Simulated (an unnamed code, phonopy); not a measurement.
## CsTl (hypothetical): pressure against volume, fitted and tested on a withheld row

System: CsTl (hypothetical), 2 Cs and 2 Tl in the cell, space group Fd-3m. From the study “CsTl (hypothetical, Fd-3m): a volume series of phonon spectra”.

Method: DFT PBE, scalar-relativistic, plane waves, PAW (unnamed code). Settings shared by all rows: cutoff 420 eV.

Computed values, one withheld:

```
volume (Å³/atom)  pressure (GPa)
            42.6           0.317
          43.259               ?
          43.917           0.000
          44.576          -0.138
          45.235          -0.265
          46.113          -0.417
```

Q: Fit the rows given and predict the pressure at volume = 43.259 Å³/atom.

**Law.** The bulk modulus is B = −dP/d ln V, and it changes with volume, so the pressure is fitted as a parabola in u = ln(V/44.576). In symbols, P = c0 + c1 u + c2 u², with pressure in GPa.

**Fit.** Least squares on 5 rows gives c0 = -0.13837, c1 = -8.99374 and c2 = 23.0635.

```
volume (Å³/atom)          u  computed      fit  computed − fit
            42.6  -0.045341     0.317   0.3168          0.0002
          43.917  -0.014894     0.000   0.0007         -0.0007
          44.576          0    -0.138  -0.1384          0.0004
          45.235   0.014676    -0.265  -0.2654          0.0004
          46.113   0.033899    -0.417  -0.4167         -0.0003
```

At V = 44.576, where u = 0, the slope gives B = −dP/d ln V = 8.99 GPa. The fit crosses zero pressure at u = -0.0148, V = 43.92 Å³/atom.

**Prediction.** At volume = 43.259 Å³/atom, u = -0.02999, so the law predicts 0.1521 GPa. The computed value is 0.152 GPa, within one unit of its last digit of the prediction. The row lies between fitted rows, so this is an interpolation. The miss is of the size of the rounding of the printed values.

Measured cost of this study's runs, whether or not they are used above (unnamed code, PBE, CsTl, 4 atoms, cutoff 420 eV), all on 4 threads of Arm Neoverse V1, shared host:

| run | k-mesh | q-mesh | runs | wall time |
| --- | --- | --- | --- | --- |
| SCF | 4×4×4 | – | 1 | 1.4 s |
| cell relaxation | 8×8×8 | – | 3 | 5.3 to 12 s each |
| DFPT phonons | 8×8×8 | 2×2×2 | 6 | 2.1 to 2.2 min each |
| SCF | 8×8×8 | – | 5 | 2.1 to 2.6 s each |

[Logs are printed without paths, hosts, clocks, repeated set-up lines and the standing remarks that a program may print on its own settings, such as how far it seeks lower states.]

[Hosts, paths, dates, database ids (printed as entryN), source tags and the programs' standing remarks are cut or masked in the printed files.]

[A step with changed settings may run another functional than the one named; its input shows which.]
